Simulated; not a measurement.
# MgO (001) on TiC(001): work function and capacitance, part 6 of 6

Wanted: Δφ, ε and EOT of MgO (001) on TiC(001).

Plane-wave DFT, LDA, built-in PAW.

So far, work function, upper face (eV): step 2 (the bare metal) 4.72; step 3 (10 atoms, units 1) 3.13; step 8 (12 atoms, units 2) 3.11; step 13 (14 atoms, units 3) 3.10; step 18 (18 atoms, units 5) 3.09.

## (21) Relaxing in the field, 18 atoms, units 5, field 0.1 V/Å

The same pair of relaxations in the field for this thickness.

Input file input.yaml:

```yaml
crystal:
  lattice:
    - [2.97691955, 0.0, 0.0]
    - [0.0, 2.97691955, 0.0]
    - [0.0, 0.0, 35.4356870949]
  atoms:
    - { symbol: Ti, position: [0.5, 0.5, 0.2539812471] }
    - { symbol: C, position: [0.0, 0.0, 0.2539812471] }
    - { symbol: Ti, position: [0.0, 0.0, 0.3164670972] }
    - { symbol: C, position: [0.5, 0.5, 0.3164670972] }
    - { symbol: Ti, position: [0.5, 0.5, 0.3765700773] }
    - { symbol: C, position: [0.0, 0.0, 0.3766624847] }
    - { symbol: Ti, position: [0.0, 0.0, 0.4367656053] }
    - { symbol: C, position: [0.5, 0.5, 0.4371649133] }
    - { symbol: Mg, position: [0.5, 0.5, 0.4994527623] }
    - { symbol: O, position: [0.0, 0.0, 0.4994684143] }
    - { symbol: Mg, position: [0.0, 0.0, 0.5577834482] }
    - { symbol: O, position: [0.5, 0.5, 0.5577935728] }
    - { symbol: Mg, position: [0.5, 0.5, 0.6160454255] }
    - { symbol: O, position: [0.0, 0.0, 0.616078404] }
    - { symbol: Mg, position: [0.0, 0.0, 0.6744483379] }
    - { symbol: O, position: [0.5, 0.5, 0.6742387742] }
    - { symbol: Mg, position: [0.5, 0.5, 0.7320705706] }
    - { symbol: O, position: [0.0, 0.0, 0.7332436606] }
kpoints:
  mp_grid: { grid: [12, 12, 1] }
hamiltonian:
  xc: lda
scf:
  occupations: { method: fermi_dirac, width: 0.1 }
  convergence: { dr2_threshold: 1.0e-10 }
efield:
  axis: 3
  dipole_correction: true
  ramp_position: 0.97
  ramp_width: 0.06
  amplitude: 0.1
relax:
  f_tol: 0.001
  max_steps: 60
  constraints: [{ sites: [0, 1, 2, 3] }]
output:
  write_potential: true
  write_density: true
  volumetric_format: npy
```

On the command line:

```bash
dft run input.yaml --threads 8 --pin off --max-ram 12288MiB --backend cpu --events-out ev --progress --plain --runs-dir out
```

Numbers of over 12 decimals in the logs are rounded to 6 here.

Log:

```text
[...]
Crystal: 18 atoms, lattice volume = 314.033 Å³
Basis set: ecut = 420 eV, 5931 PW (Γ)
Bands: 90, of which v1, the nominal top of the filled ones, is band 72 counted from 1 (71 counted from 0)
Symmetry: 8 space group operations
[...]
k-points: 28 of 144
[...]
- { symbol: Mg, position: [0.5, 0.5, 0.499467] }
    - { symbol: O, position: [0, 0.0, 0.499388] }
    - { symbol: Mg, position: [0, 0.0, 0.557800] }
    - { symbol: O, position: [0.5, 0.5, 0.557717] }
    - { symbol: Mg, position: [0.5, 0.5, 0.616064] }
    - { symbol: O, position: [0, 0.0, 0.616003] }
    - { symbol: Mg, position: [0, 0.0, 0.674466] }
    - { symbol: O, position: [0.5, 0.5, 0.674171] }
    - { symbol: Mg, position: [0.5, 0.5, 0.732102] }
    - { symbol: O, position: [0, 0.0, 0.733148] }
[key lines of the parts left out:]
SCF converged after 6 iterations
Free energy (F): -23078.480544 eV
Fermi energy:    5.008840 eV
Dipole field:    D = 0.089406 V/Å  (p = 0.155160 e·Å, saw-weighted, corrected)
```

The job ended after 51 s (8 threads of Arm Neoverse V2, shared host; peak memory 1.7 GiB).

The relaxation took 4 steps and lowered the energy by 5.4e-4 eV; the largest force on the free atoms ends at 4.3e-4 eV/Å.

The dipole is 0.155 e·Å.

## (22) Relaxing in the field, 18 atoms, units 5, field -0.1 V/Å

The opposite sign, again from the field-free geometry; the difference of the two cancels what relaxes without a field.

Edit input.yaml of step 21 so:

```diff
@@ -36,3 +36,3 @@
   ramp_width: 0.06
-  amplitude: 0.1
+  amplitude: -0.1
 relax:
```

Log:

```text
[...]
Crystal: 18 atoms, lattice volume = 314.033 Å³
Basis set: ecut = 420 eV, 5931 PW (Γ)
Bands: 90, of which v1, the nominal top of the filled ones, is band 72 counted from 1 (71 counted from 0)
Symmetry: 8 space group operations
[...]
k-points: 28 of 144
[...]
- { symbol: Mg, position: [0.5, 0.5, 0.499444] }
    - { symbol: O, position: [0, 0.0, 0.499555] }
    - { symbol: Mg, position: [0, 0.0, 0.557778] }
    - { symbol: O, position: [0.5, 0.5, 0.557880] }
    - { symbol: Mg, position: [0.5, 0.5, 0.616041] }
    - { symbol: O, position: [0, 0.0, 0.616170] }
    - { symbol: Mg, position: [0, 0.0, 0.674451] }
    - { symbol: O, position: [0.5, 0.5, 0.674326] }
    - { symbol: Mg, position: [0.5, 0.5, 0.732063] }
    - { symbol: O, position: [0, 0.0, 0.733364] }
[key lines of the parts left out:]
SCF converged after 6 iterations
Free energy (F): -23078.467994 eV
Fermi energy:    5.113482 eV
Dipole field:    D = -0.017079 V/Å  (p = -0.029640 e·Å, saw-weighted, corrected)
```

The job ended after 49 s (8 threads; peak memory 1.7 GiB).

The relaxation took 4 steps and lowered the energy by 5.4e-4 eV; the largest force on the free atoms ends at 8.4e-4 eV/Å.

The dipole is -0.0296 e·Å.

## (23) Work function against thickness

This step: plane-wave DFT, LDA, built-in PAW; work function against the film's thickness.

The runs are now put side by side.

The work function, upper face by units of the film:

```tsv
units of the film	work function, upper face (eV)
0.00	4.72
1.00	3.13
2.00	3.11
3.00	3.10
5.00	3.09
```

Table of dipole along the normal by units of the film:

```tsv
units of the film	dipole along the normal (e·Å)
0.00	-0.0205
1.00	0.0603
2.00	0.0616
3.00	0.0626
5.00	0.0628
```

## (24) The same run with other settings

This step: plane-wave DFT, LDA, built-in PAW.

System of this step: 1 unit of MgO (001) on TiC(001). The cell holds 10 atoms: 4 Ti, 4 C, 1 Mg and 1 O. Its edges and angles: a = 2.977 Å, b = 2.977 Å, c = 27.016 Å, α = 90.0°, β = 90.0°, γ = 90.0°. Regions: metal, 8 atoms (4 Ti and 4 C); film, 2 atoms (1 Mg and 1 O). Vacuum lies along c.

A run with a changed input: it repeats the earlier run at 0.1 V/Å, 1 unit with efield.dipole_correction from true to false.

input.yaml, the sections that differ from step 22:

```yaml
crystal:
  lattice:
    - [2.97691955, 0.0, 0.0]
    - [0.0, 2.97691955, 0.0]
    - [0.0, 0.0, 27.0156870949]
  atoms:
    - { symbol: Ti, position: [0.5, 0.5, 0.333139778] }
    - { symbol: C, position: [0.0, 0.0, 0.333139778] }
    - { symbol: Ti, position: [0.0, 0.0, 0.4151006411] }
    - { symbol: C, position: [0.5, 0.5, 0.4151006411] }
    - { symbol: Ti, position: [0.5, 0.5, 0.493916598] }
    - { symbol: C, position: [0.0, 0.0, 0.4940927165] }
    - { symbol: Ti, position: [0.0, 0.0, 0.573007651] }
    - { symbol: C, position: [0.5, 0.5, 0.5733781216] }
    - { symbol: Mg, position: [0.5, 0.5, 0.6543941462] }
    - { symbol: O, position: [0.0, 0.0, 0.6559651632] }
efield:
  axis: 3
  dipole_correction: false
  ramp_position: 0.97
  ramp_width: 0.06
  amplitude: 0.1
# kpoints, hamiltonian, scf, output: as in step 22
# relax: removed
```

Log:

```text
[...]
Crystal: 10 atoms, lattice volume = 239.414 Å³
Basis set: ecut = 420 eV, 4543 PW (Γ)
Bands: 50, of which v1, the nominal top of the filled ones, is band 40 counted from 1 (39 counted from 0)
Symmetry: 8 space group operations
[...]
k-points: 28 of 144
[...]
SCF iter   1: F=—  HF=-13238.385929 eV  |F-HF|=—  |Δ(HF+E_count)|=         —  Δρ=1.02e-2  dr2=1.77e0  ethr=1.77e-3  p=0.047 e·Å  V_vac-E_F(+/−)=5.37/2.98 eV  ⟨swp⟩=8.0  Hψ=6199  notcnv=0
[...]
SCF iter  11: F=-13238.276784 eV  HF=-13238.276784 eV  |F-HF|=1.11e-10  |Δ(HF+E_count)|=  1.98e-10  Δρ=1.05e-7  dr2=2.07e-11  ethr=1.00e-12  p=0.195 e·Å  V_vac-E_F(+/−)=4.85/2.72 eV  ⟨swp⟩=10.7  Hψ=4198  notcnv=0
SCF 1 converged in 11 iterations: F = -13238.276784 eV  dr2 = 2.07e-11
[...]
SCF converged after 11 iterations
Free energy (F): -13238.276784 eV
[...]
Internal energy: -13238.232290 eV  (E = F + TS)
E sigma→0 (E₀):  -13238.254537 eV
Entropy (-TS):   -0.044494 eV (-4.449 meV/atom)
Fermi energy:    3.383344 eV
Dipole field:    D = 0.147131 V/Å  (p = 0.194668 e·Å, saw-weighted)
Work function:   not extracted (applied field tilts the vacuum); planar V_es + V_field profile in the machine report
[...]
--- Band table (eV; the first three rows and the last of 28) ---
  k-point 0: bands = [... 36 lower, 3.3880, 3.4462, 3.4462, 3.7581, 3.8912, 3.8912, 4.7016, 4.9438, ... 6 higher]
  k-point 1: bands = [... 36 lower, 3.0746, 3.2886, 3.5429, 3.7659, 3.9241, 4.0515, 4.1189, 4.6505, ... 6 higher]
  k-point 2: bands = [... 36 lower, 2.4574, 2.5518, 2.7526, 3.0070, 4.3618, 4.4678, 4.5331, 4.8623, ... 6 higher]
  k-point 27: bands = [... 36 lower, 2.6579, 2.6579, 2.7458, 3.0755, 3.0755, 3.4805, 4.8877, 4.8877, ... 6 higher]
```

Elapsed: 5.8 s, on 8 threads; peak memory 1 GiB.

```tsv
quantity	this run	earlier run	difference
dipole along the normal (e·Å)	0.1947	0.1147	0.080
```

With the dipole correction off, the periodic images add a field of their own to the typed one.

It moves by +0.08 e·Å.

These numbers are not those of the isolated slab.

## (25) Varying the input

This step: plane-wave DFT, LDA, built-in PAW, but for the change named below.

Another changed input: it repeats the earlier run at 0.1 V/Å, 1 unit with hamiltonian.dispersion to d3bj, scf.occupations.width from 0.1 to 0.3 and magnetization to spin_polarized: true.

Edit input.yaml of step 24 so:

```diff
@@ -20,4 +20,5 @@
   xc: lda
+  dispersion: d3bj
 scf:
-  occupations: { method: fermi_dirac, width: 0.1 }
+  occupations: { method: fermi_dirac, width: 0.3 }
   convergence: { dr2_threshold: 1.0e-10 }
@@ -25,3 +26,3 @@
   axis: 3
-  dipole_correction: false
+  dipole_correction: true
   ramp_position: 0.97
@@ -33 +34,3 @@
   volumetric_format: npy
+magnetization:
+  spin_polarized: true
```

Log:

```text
Warning: the engine holds no damping parameters fitted to this dispersion correction and functional, so the run takes those fitted to pbe (hamiltonian.dispersion, under Limitations)
band count auto-derived: 55 (N_el = 80.0; filled up to band 40; 50 by the electrons, moments and atoms)
[...]
Crystal: 10 atoms, lattice volume = 239.414 Å³
Basis set: ecut = 420 eV, 4543 PW (Γ)
Bands: 55, of which v1, the nominal top of the filled ones, is band 40 counted from 1 (39 counted from 0)
Symmetry: 8 space group operations
[...]
k-points: 28 of 144
[...]
SCF iter   1: F=—  HF=-13254.773893 eV  |F-HF|=—  |Δ(HF+E_count)|=         —  Δρ=6.27e-2 (↑6.27e-2 ↓6.27e-2)  dr2=5.54e1  dr2_m=0.00e0  M=0.000 μB ∫|m|=0.000 μB  β_m=0.30  ethr=3.10e-3  p=0.058 e·Å  D=4.42e-2 V/Å  ΔV_dip=-1.19 eV  dr2_dipole=2.11e-1  V_vac-E_F(+/−)=11.62/10.34 eV  ⟨swp⟩=7.5  Hψ=6966  notcnv=0
[...]
spin=Collinear: LDOS preconditioning applied to the charge; magnetization (m = ρ↑ − ρ↓) channel mixes plain (no charge-response kernel on spin).
SCF iter   2: F=—  HF=-13242.710235 eV  |F-HF|=—  |Δ(HF+E_count)|=    1.21e1  Δρ=1.34e-2 (↑1.34e-2 ↓1.34e-2)  dr2=2.68e0  dr2_m=0.00e0  M=0.000 μB ∫|m|=0.000 μB  β_m=0.32  ethr=3.10e-3  p=0.113 e·Å  D=8.52e-2 V/Å  ΔV_dip=-2.30 eV  dr2_dipole=7.24e-3  V_vac-E_F(+/−)=6.79/6.62 eV  ⟨swp⟩=4.3  Hψ=4510  notcnv=0
density mixer auto → msr1: a metal under ldos (density of states about μ 0.48 of a free-electron gas's, 46 screened modes)
SCF iter   3: F=—  HF=-13237.541470 eV  |F-HF|=—  |Δ(HF+E_count)|=    5.17e0  Δρ=2.68e-2 (↑2.68e-2 ↓2.00e-2)  dr2=2.11e0  dr2_m=9.59e-1  M=4.127 μB ∫|m|=4.127 μB  ethr=3.10e-3  p=0.131 e·Å  D=9.88e-2 V/Å  ΔV_dip=-2.67 eV  dr2_dipole=3.45e-1  V_vac-E_F(+/−)=4.74/4.94 eV  ⟨swp⟩=3.5  Hψ=2919  notcnv=0
[...]
SCF iter  14: F=-13241.971927 eV  HF=-13241.971927 eV  |F-HF|=9.09e-12  |Δ(HF+E_count)|=   1.38e-9  Δρ=1.09e-7 (↑1.09e-7 ↓1.09e-7)  dr2=9.70e-11  dr2_m=0.00e0  M=0.000 μB ∫|m|=0.000 μB  ethr=1.00e-12  p=0.116 e·Å  D=8.74e-2 V/Å  ΔV_dip=-2.36 eV  dr2_dipole=1.22e-13  V_vac-E_F(+/−)=3.78/3.67 eV  ⟨swp⟩=6.0  Hψ=6670  notcnv=0
SCF 1 converged in 14 iterations: F = -13241.971927 eV  dr2 = 9.70e-11
[...]
SCF converged after 14 iterations
Magnetization: 0.0000 μB (40.0000 up, 40.0000 down)
Absolute magnetization: 0.0000 μB (∫|ρ↑−ρ↓|)
[...]
Per-site moments (μB) at R_I (Å): [(0.0, 0.868313), (0.0, 0.868313), (0.0, 0.868313), (0.0, 0.868313), (0.0, 0.868315), (0.0, 0.868315), (0.0, 0.868322), (0.0, 0.868322), (0.0, 0.868489), (0.0, 0.868489)]
Free energy (F): -13241.971927 eV
[...]
Internal energy: -13241.410431 eV  (E = F + TS)
E sigma→0 (E₀):  -13241.691179 eV
Entropy (-TS):   -0.561497 eV (-56.150 meV/atom)
Fermi energy:    3.469913 eV
Dipole field:    D = 0.087353 V/Å  (p = 0.115576 e·Å, saw-weighted, corrected)
Work function:   not extracted (applied field tilts the vacuum); planar V_es + V_field profile in the machine report
[...]
--- Band table (eV; the first three rows and the last of 56) ---
  k-point 0 ↑: bands = [... 36 lower, 3.4482, 3.5018, 3.5018, 3.8229, 3.9463, 3.9463, 4.7016, 4.9728, ... 11 higher]
  k-point 1 ↑: bands = [... 36 lower, 3.1310, 3.3407, 3.5874, 3.8288, 3.9820, 4.0923, 4.1802, 4.6782, ... 11 higher]
  k-point 2 ↑: bands = [... 36 lower, 2.5089, 2.5907, 2.7869, 3.0494, 4.4303, 4.5319, 4.5983, 4.9309, ... 11 higher]
  k-point 27 ↓: bands = [... 36 lower, 2.6895, 2.6895, 2.7819, 3.1213, 3.1213, 3.5369, 4.9433, 4.9433, ... 11 higher]
```

The job ended after 9.6 s (8 threads; peak memory 1.3 GiB).

```tsv
quantity	this run	earlier run	difference
dipole along the normal (e·Å)	0.1156	0.1147	8.7e-4
```

It moves by +0.000872 e·Å.

The change shows in the results, which are not taken further.

## (26) Results

```yaml
work_function_of_the_strained_metal: 4.72 eV
work_function_with_1_unit: 3.13 eV
work_function_with_2_units: 3.11 eV
work_function_with_3_units: 3.10 eV
work_function_with_5_units: 3.09 eV
```

The thickest film changes the work function by -1.63 eV, to 3.09 eV; no ε of the film was obtained. The change is set by the first layers and then levels off. A fall is what compression of the metal's electron tail, or electrons passing from film to metal, would give. In some field runs the program warns of electrons in the vacuum, so the response of those films is left out. Film thickness counts from the metal's top layer to the film's top atom, and the fit includes the thinnest film, which has no interior. The metal is strained by -2.8 % against its tabulated lattice to fit the film, and one registry was run.

[Logs are printed without paths, hosts, clocks, repeated set-up lines and the standing remarks that a program may print on its own settings, such as how far it seeks lower states.]

[Hosts, paths, dates, database ids (printed as entryN), source tags and the programs' standing remarks are cut or masked in the printed files.]

[Maps of the electrostatic potential energy from the program leave out the sawtooth potential of an applied field or a dipole correction, so their vacuum need not be flat; planar profiles and work functions include it.]
